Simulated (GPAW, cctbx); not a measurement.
## MgTl: what bonding does to one electron reflection, worked out

MgTl, Pm-3m (no. 221), a = 3.6852 Å, b = 3.6852 Å, c = 3.6852 Å, α = 90.00°, β = 90.00°, γ = 90.00°.

```csv
atom,mult.,x,y,z
Tl1,1,1/2,1/2,1/2
Mg1,1,0,0,0
```

The structure was built from the caesium chloride structure type, with a starting volume within about 10 % of a database entry's, and then relaxed; it need not be the stable form.

A DFT run (GPAW, PBE, 450 eV, 6×6×6 k-points, Fermi–Dirac width 0.1 eV) gives the static X-ray structure factor of 010 as 64.333 e for the conventional cell; superposed free atoms give 64.250 e. **Problem.** Find the Fourier component V of the crystal potential and the two-beam extinction distance at 120 kV in both cases.

## Step 1: Geometry

The cell volume is Ω = 50.05 Å³ and d(010) = 3.6852 Å, so g = 1/d = 0.2714 Å⁻¹.

## Step 2: The nuclei

Electrons feel nuclei as well as electrons, so the nuclear charges are summed with the same phases.

Phase sums Σ exp(2πi h·x), turned so that the total is real and positive: Tl +1.000, Mg -1.000. Then F_Z = 81 × (+1.000) + 12 × (-1.000) = 69.00 e. The electron term has the same sign for this reflection.

## Step 3: Mott–Bethe

Poisson's equation, term by term, gives V = (e/4πε₀)(F_Z − F)/(πΩg²), with e/4πε₀ = 14.3996 V Å.

The prefactor is 14.3996 × 3.6852²/(π × 50.05) = 1.24373 V per electron. Free atoms: (69.00 − 64.250) × 1.24373 = 5.908 V. Crystal: (69.00 − 64.333) × 1.24373 = 5.804 V. F changes by +0.13 % and V by -1.7 %: the same 0.08 e is measured against F_Z − F = 4.8 e in place of F = 64.2 e.

## Step 4: Extinction distance

In the two-beam case ξ = 1/(λU) with U = 2γm₀eV/h², that is ξ = 150.41 V Å²/(γλV).

At 120 kV, λ = 0.03349 Å and γ = 1.2348. Free atoms: ξ = 616 Å. Crystal: ξ = 627 Å. The thickness fringes go as sin²(πt/ξ), so the two patterns slip by a quarter of a period when t|1/ξ₁ − 1/ξ₀| = 1/4, at t ≈ 881 nm, thicker than usual samples. Thermal motion, absorption and many-beam coupling, left out here, change a real pattern.

## Step 5: Answer

V(010) is 5.80 V against 5.91 V, and ξ is 627 against 616 Å. Limits: static atoms, two beams.

Wall times of the underlying runs (MgTl), on shared hosts:

| program | run | level | atoms | k-mesh | cutoff | hardware | wall time |
| --- | --- | --- | --- | --- | --- | --- | --- |
| GPAW | relaxation | PBE | 2 | 5×5×5 | 570 eV | 4 MPI ranks of Arm Neoverse N1 | 6.8 s |
| GPAW | SCF and density | PBE | 2 | 6×6×6 | 450 eV | 4 MPI ranks of Arm Neoverse N1 | 7.5 s |
| cctbx | structure factors | – | – | – | – | 1 thread of Arm Neoverse N1 | 0.39 s |

Each time is that of one step. Some steps read the files of earlier runs, which need not all be listed here.

[Outputs are excerpts: Python notices, other lines and further rows are left out; steps that failed or that the build refused (PBEsol, TPSS) are not shown.]

[Logs are printed without paths, hosts, clocks, repeated set-up lines and the standing remarks that a program may print on its own settings, such as how far it seeks lower states.]
